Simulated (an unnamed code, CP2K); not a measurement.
# Running aqueous K+ and acetate, 3.5 mol of salt per kg of water at 400 K (165 atoms) with CP2K, part 3 of 3

Aim: run aqueous K+ and acetate, 3.5 mol of salt per kg of water at 400 K (165 atoms) in CP2K and see how near its forces come to a plane-wave reference.

Program: CP2K 2026.2; the method stands at each step. Banners, paths, timers and routine set-up lines are dropped from the logs unmarked, and long logs keep their key lines alone; longer cuts are marked.

So far. Step 6 (PBE, DZVP-MOLOPT-SR, 300/50 Ry, diagonalisation): Against the first run (7.6 %), the force difference from the reference is 13 %: the grid matters here. Step 7 (PBE, SZV-MOLOPT-SR, 600/50 Ry, diagonalisation): Against the first run (7.6 %), the force difference from the reference is 193 %, with 354 basis functions against 1324: the smaller basis costs accuracy.

## 8. PBE, SZV-MOLOPT-SR, 600/50 Ry, TC2 filter 1e-03, SCF 1e-04

Method: Kohn-Sham DFT, PBE, GTH-PBE pseudopotentials, Gaussian and plane waves, SZV-MOLOPT-SR-GTH, linear-scaling purification of the density matrix.

File input.inp:

```
&GLOBAL
  PROJECT cell
  RUN_TYPE ENERGY_FORCE
  PRINT_LEVEL LOW
&END GLOBAL
&FORCE_EVAL
  METHOD QS
  STRESS_TENSOR ANALYTICAL
  &DFT
    BASIS_SET_FILE_NAME BASIS_MOLOPT
    POTENTIAL_FILE_NAME GTH_POTENTIALS
    &MGRID
      CUTOFF 600
      REL_CUTOFF 50
      NGRIDS 5
    &END MGRID
    &QS
      EPS_DEFAULT 1.0E-10
      LS_SCF T
    &END QS
    &LS_SCF
      PURIFICATION_METHOD TC2
      EPS_FILTER 1.0E-03
      EPS_SCF 1.0E-04
      MAX_SCF 60
      S_PRECONDITIONER ATOMIC
      MIXING_FRACTION 0.45
      REPORT_ALL_SPARSITIES F
    &END LS_SCF
    &XC
      &XC_FUNCTIONAL PBE
      &END XC_FUNCTIONAL
    &END XC
    &PRINT
      &MULLIKEN ON
      &END MULLIKEN
    &END PRINT
  &END DFT
  &SUBSYS
    &CELL
      A 11.83876 0.00000 0.00000
      B 0.00000 11.83876 0.00000
      C 0.00000 0.00000 11.83876
    &END CELL
    &COORD
      SCALED
[... 165 atom lines left out: the same atoms as in the first run ...]
    &END COORD
    &KIND C
      BASIS_SET SZV-MOLOPT-SR-GTH-q4
      POTENTIAL GTH-PBE-q4
    &END KIND
    &KIND O
      BASIS_SET SZV-MOLOPT-SR-GTH-q6
      POTENTIAL GTH-PBE-q6
    &END KIND
    &KIND H
      BASIS_SET SZV-MOLOPT-SR-GTH-q1
      POTENTIAL GTH-PBE-q1
    &END KIND
    &KIND K
      BASIS_SET SZV-MOLOPT-SR-GTH-q9
      POTENTIAL GTH-PBE-q9
    &END KIND
  &END SUBSYS
  &PRINT
    &FORCES ON
    &END FORCES
    &STRESS_TENSOR ON
    &END STRESS_TENSOR
  &END PRINT
&END FORCE_EVAL
```

Command:

```console
> OMP_NUM_THREADS=2 cp2k.psmp -i input.inp > output.txt
```

Numbers of over 12 decimals in the logs are rounded to 6 here.

Output:

```text
CP2K| version string:                                       CP2K version 2026.2
 CP2K| Input file name                                                 input.inp
 GLOBAL| Basis set file name                                        BASIS_MOLOPT
 GLOBAL| Potential file name                                      GTH_POTENTIALS
 GLOBAL| Run type                                                   ENERGY_FORCE
 GLOBAL| Total number of message passing processes                             1
 GLOBAL| Number of threads for this process                                    2
 TOTAL NUMBERS AND MAXIMUM NUMBERS
  Total number of            - Atomic kinds:                                   4
                             - Atoms:                                        165
[... lines left out ...]
 Re-scaling the density matrix to get the right number of electrons
[... lines left out ...]
 SCF run converged in     4 steps.
 !-----------------------------------------------------------------------------!
                     Mulliken Population Analysis
 #  Atom  Element  Kind  Atomic population                           Net charge
       1     C        1          4.307877                             -0.307877
       2     C        1          3.603350                              0.396650
       3     O        2          6.461300                             -0.461300
[...]
164     K        4          8.176833                              0.823167
     165     K        4          8.164738                              0.835262
 # Total charge                            471.995099                  0.004901
 !-----------------------------------------------------------------------------!
 ENERGY| Total FORCE_EVAL ( QS ) energy [hartree]          -1026.440802
 FORCES| Atomic forces [hartree/bohr]
 FORCES|   Atom     x               y               z               |f|
 FORCES|      1 -3.00377428E-02 -2.59281467E-03 -3.32553068E-02   4.48876833E-02
 FORCES|      2  1.38132660E-01 -1.75999379E-01 -3.14112989E-04   2.23733126E-01
 FORCES|      3 -6.11828185E-02  1.90433621E-03  4.38380377E-02   7.52910175E-02
[...]
FORCES|    164 -7.20960181E-03 -2.36744576E-02 -1.05596313E-02   2.69065812E-02
 FORCES|    165  2.56075518E-03  2.46204189E-02 -1.55584823E-02   2.92367725E-02
 FORCES| Sum     7.83930394E-03 -1.03975653E-02  7.51564199E-03
 FORCES| Total atomic force                                       1.50349235E-02
 STRESS| Analytical stress tensor [bar]
 STRESS|                        x                   y                   z
 STRESS|      x        9.26124389694E+04   8.23073496654E+02  -7.16081955911E+02
 STRESS|      y        8.23073496654E+02   9.81942663888E+04  -2.78368405888E+03
 STRESS|      z       -7.16081955911E+02  -2.78368405888E+03   9.10136215830E+04
 STRESS| 1/3 Trace                                             9.39401089804E+04
```

Numbers from this run, and their distance from the reference:

* r.m.s. force component: 1.936 eV/Å
* r.m.s. difference of force components: 1844 meV/Å
* longest difference of force vectors: 9566 meV/Å
* force difference over r.m.s. force: 195.8 %
* slope of forces against the reference's: 0.6976
* correlation of force components: 0.3392
* pressure: 9.394 GPa
* pressure difference: 10.04 GPa
* energy less the same-level run's: 2.379 meV/atom
* r.m.s. force difference from the same-level run: 221.1 meV/Å

This is a coarse setting, run to see what it loses.

Against the first run (7.6 %), the force difference from the reference is 196 % (4 SCF steps against 19).

The forces add up to 0.77 eV/Å instead of zero, usually a sign of too coarse a grid.

## 9. PBE, SZV-MOLOPT-SR, 600/50 Ry, TC2 filter 1e-06, SCF 1e-06

Method: Kohn-Sham DFT, PBE, GTH-PBE pseudopotentials, Gaussian and plane waves, SZV-MOLOPT-SR-GTH, linear-scaling purification of the density matrix.

input.inp, as its differences from that of step 8:

```diff
@@ -22,4 +22,4 @@
       PURIFICATION_METHOD TC2
-      EPS_FILTER 1.0E-03
-      EPS_SCF 1.0E-04
+      EPS_FILTER 1.0E-06
+      EPS_SCF 1.0E-06
       MAX_SCF 60
```

Output:

```text
CP2K| version string:                                       CP2K version 2026.2
 CP2K| Input file name                                                 input.inp
 GLOBAL| Basis set file name                                        BASIS_MOLOPT
 GLOBAL| Potential file name                                      GTH_POTENTIALS
 GLOBAL| Run type                                                   ENERGY_FORCE
 GLOBAL| Total number of message passing processes                             1
 GLOBAL| Number of threads for this process                                    2
[... lines left out ...]
 Re-scaling the density matrix to get the right number of electrons
[... lines left out ...]
 SCF run converged in     9 steps.
[... lines left out ...]
     165     K        4          8.163286                              0.836714
 # Total charge                            472.000007                 -0.000007
 !-----------------------------------------------------------------------------!
 ENERGY| Total FORCE_EVAL ( QS ) energy [hartree]          -1026.454335
 FORCES| Atomic forces [hartree/bohr]
 FORCES|   Atom     x               y               z               |f|
 FORCES|      1 -3.44559118E-02 -3.70805909E-03 -3.08745837E-02   4.64133546E-02
 FORCES|      2  1.47491121E-01 -1.24302127E-01 -1.73531823E-02   1.93664097E-01
 FORCES|      3 -6.90683756E-02 -1.67057499E-02  5.33358737E-02   8.88495246E-02
[...]
FORCES|    164 -4.57919820E-03 -1.69470563E-02 -9.23469713E-03   1.98356095E-02
 FORCES|    165  4.81007386E-03  2.10582918E-02 -1.06658183E-02   2.40904160E-02
 FORCES| Sum     7.92399515E-03 -1.03847847E-02  7.42754905E-03
 FORCES| Total atomic force                                       1.50267074E-02
 STRESS| Analytical stress tensor [bar]
 STRESS|                        x                   y                   z
 STRESS|      x        8.96441852304E+04   1.94034137261E+03  -4.68625697478E+02
 STRESS|      y        1.94034137261E+03   9.50537525337E+04  -3.21528481685E+03
 STRESS|      z       -4.68625697478E+02  -3.21528481685E+03   8.98160436816E+04
 STRESS| 1/3 Trace                                             9.15046604819E+04
```

Numbers from this run, and their distance from the reference:

- r.m.s. force component: 1.87 eV/Å
- r.m.s. difference of force components: 1814 meV/Å
- longest difference of force vectors: 9395 meV/Å
- force difference over r.m.s. force: 192.7 %
- slope of forces against the reference's: 0.6152
- correlation of force components: 0.3098
- pressure: 9.15 GPa
- pressure difference: 9.8 GPa
- energy less the same-level run's: 0.1474 meV/atom
- r.m.s. force difference from the same-level run: 77.81 meV/Å

This is a coarse setting, run to see what it loses.

Against the first run (7.6 %), the force difference from the reference is 193 % (9 SCF steps against 19).

The forces add up to 0.77 eV/Å instead of zero, usually a sign of too coarse a grid.

## 10. Side by side

Differences are against the plane-wave reference, forces as r.m.s. over components; share is that over the reference's r.m.s. force, slope the least-squares factor from reference forces to these. Total energies of different programs have different zeros and aren't compared.

```csv
run,"Δ force, r.m.s. (meV/Å)",share (%),slope,Δ pressure (GPa),Δ gap (eV),cores,CPU time,memory (GiB)
reference,-,-,-,-,-,4,79 s,2.2
"CP2K PBE, DZVP-MOLOPT-SR, 600/50 Ry, diagonalisation",71.3,7.58,1.021,0.210,0.339,2,-,-
"CP2K GFN1-xTB, diagonalisation",381,40.5,0.998,-3.80,-,2,-,-
"CP2K PBE, DZVP-MOLOPT-SR, 600/50 Ry, OT DIIS",71.3,7.58,1.021,0.210,0.339,2,-,-
"CP2K PBE, DZVP-MOLOPT-SR, 600/70 Ry, diagonalisation",71.3,7.58,1.021,0.210,0.339,2,-,-
"CP2K PBE, DZVP-MOLOPT-SR, 300/50 Ry, diagonalisation (coarse)",124,13.1,1.031,0.330,0.34,2,-,-
"CP2K PBE, SZV-MOLOPT-SR, 600/50 Ry, diagonalisation (coarse)",1821,193,0.635,9.84,-0.788,2,-,-
"CP2K PBE, SZV-MOLOPT-SR, 600/50 Ry, TC2 filter 1e-03, SCF 1e-04 (coarse)",1844,196,0.698,10.0,-,2,-,-
"CP2K PBE, SZV-MOLOPT-SR, 600/50 Ry, TC2 filter 1e-06, SCF 1e-06 (coarse)",1814,193,0.615,9.80,-,2,-,-
```

Rows marked coarse were listed beforehand as settings not expected to be converged; some can still land near the reference.

CPU time is summed over cores on a shared host, where runs went side by side, so it is rough. Memory under MPI is the largest rank's times the ranks.

Mean charges by element (e), by run and scheme:

```csv
run,scheme,C,O,H,K
reference,Löwdin,+0.04,-0.67,+0.37,+0.85
"CP2K PBE, DZVP-MOLOPT-SR, 600/50 Ry, diagonalisation",Mulliken,+0.01,-0.32,+0.14,+0.79
"CP2K PBE, DZVP-MOLOPT-SR, 600/50 Ry, diagonalisation",Hirshfeld,+0.03,-0.24,+0.11,+0.34
"CP2K GFN1-xTB, diagonalisation",Mulliken,+0.22,-0.71,+0.33,+0.75
"CP2K PBE, DZVP-MOLOPT-SR, 600/50 Ry, OT DIIS",Mulliken,+0.01,-0.32,+0.14,+0.79
"CP2K PBE, DZVP-MOLOPT-SR, 600/50 Ry, OT DIIS",Hirshfeld,+0.03,-0.24,+0.11,+0.34
"CP2K PBE, DZVP-MOLOPT-SR, 600/70 Ry, diagonalisation",Mulliken,+0.01,-0.32,+0.14,+0.79
"CP2K PBE, DZVP-MOLOPT-SR, 600/70 Ry, diagonalisation",Hirshfeld,+0.03,-0.24,+0.11,+0.34
```

The reference's Löwdin charges lack the electrons that the projection spills, 0.031 e an atom on average.

Within one program, basis, potentials and functional, energies share a zero. Each run against its twin at the usual cutoff or grid and solver:

```csv
run,twin,Δ energy (meV/atom),"Δ force, r.m.s. (meV/Å)"
"CP2K PBE, DZVP-MOLOPT-SR, 600/50 Ry, OT DIIS","DZVP-MOLOPT-SR, 600/50 Ry, diagonalisation",0,0.07
"CP2K PBE, DZVP-MOLOPT-SR, 600/70 Ry, diagonalisation","DZVP-MOLOPT-SR, 600/50 Ry, diagonalisation",0,0
"CP2K PBE, DZVP-MOLOPT-SR, 300/50 Ry, diagonalisation","DZVP-MOLOPT-SR, 600/50 Ry, diagonalisation",-2.94,100
"CP2K PBE, SZV-MOLOPT-SR, 600/50 Ry, TC2 filter 1e-03, SCF 1e-04","SZV-MOLOPT-SR, 600/50 Ry, diagonalisation",2.38,221
"CP2K PBE, SZV-MOLOPT-SR, 600/50 Ry, TC2 filter 1e-06, SCF 1e-06","SZV-MOLOPT-SR, 600/50 Ry, diagonalisation",0.147,77.8
```

## 11. Outcome

| Item | Value |
| --- | --- |
| nearest in forces | a tie at 7.6 % of 3 runs: CP2K PBE, DZVP-MOLOPT-SR, 600/50 Ry, diagonalisation; CP2K PBE, DZVP-MOLOPT-SR, 600/50 Ry, OT DIIS; CP2K PBE, DZVP-MOLOPT-SR, 600/70 Ry, diagonalisation |

In words: The PBE runs in local orbitals, coarse settings apart, differ by 7.6 % in each run; basis, grid and potentials can all enter. Tight binding differs by 41 % (CP2K GFN1-xTB, diagonalisation); it is another model, with fitted parameters of its own, and the xTB methods hold dispersion. CP2K GFN1-xTB, diagonalisation needed 112 SCF steps. Runs with settings chosen to be coarse differ by 13 % (CP2K PBE, DZVP-MOLOPT-SR, 300/50 Ry, diagonalisation) to 196 % (CP2K PBE, SZV-MOLOPT-SR, 600/50 Ry, TC2 filter 1e-03, SCF 1e-04), their programs' other errors included. CP2K GFN1-xTB, diagonalisation: its pressure misses by -3.8 GPa. At the same functional, gaps differ from the reference's 3.78 eV by between -0.79 and +0.34 eV. In pressure, CP2K PBE, SZV-MOLOPT-SR, 600/50 Ry, TC2 filter 1e-03, SCF 1e-04 misses by +10.0 GPa, at the same functional. Charges hang on model, scheme and program or settings: among these rows the mean for K runs from +0.34 to +0.85 e. With TC2, tightening the sparsity filter from 1e-03 to 1e-06, and the SCF threshold with it, takes the force difference from the cubic solver from 221 to 78 meV/Å. Periodic xTB results under one method name differ between programs and library versions. The network of contacts between molecules at the start is that of the classical potential that made the cell, and needn't be the one that DFT or experiment would give. The reference's PBE has no dispersion term, which matters for the binding between molecules or layers. The electronic-structure runs sample only Γ, in a cell whose shortest periodic width is 12 Å.

[Also dropped from logs without a mark: logging warnings of Python, and SIESTA's first energy breakdown and zero terms.]

[Logs are printed without paths, hosts, clocks, repeated set-up lines and the standing remarks that a program may print on its own settings, such as how far it seeks lower states.]

[Hosts, paths, dates, database ids (printed as entryN), source tags and the programs' standing remarks are cut or masked in the printed files.]
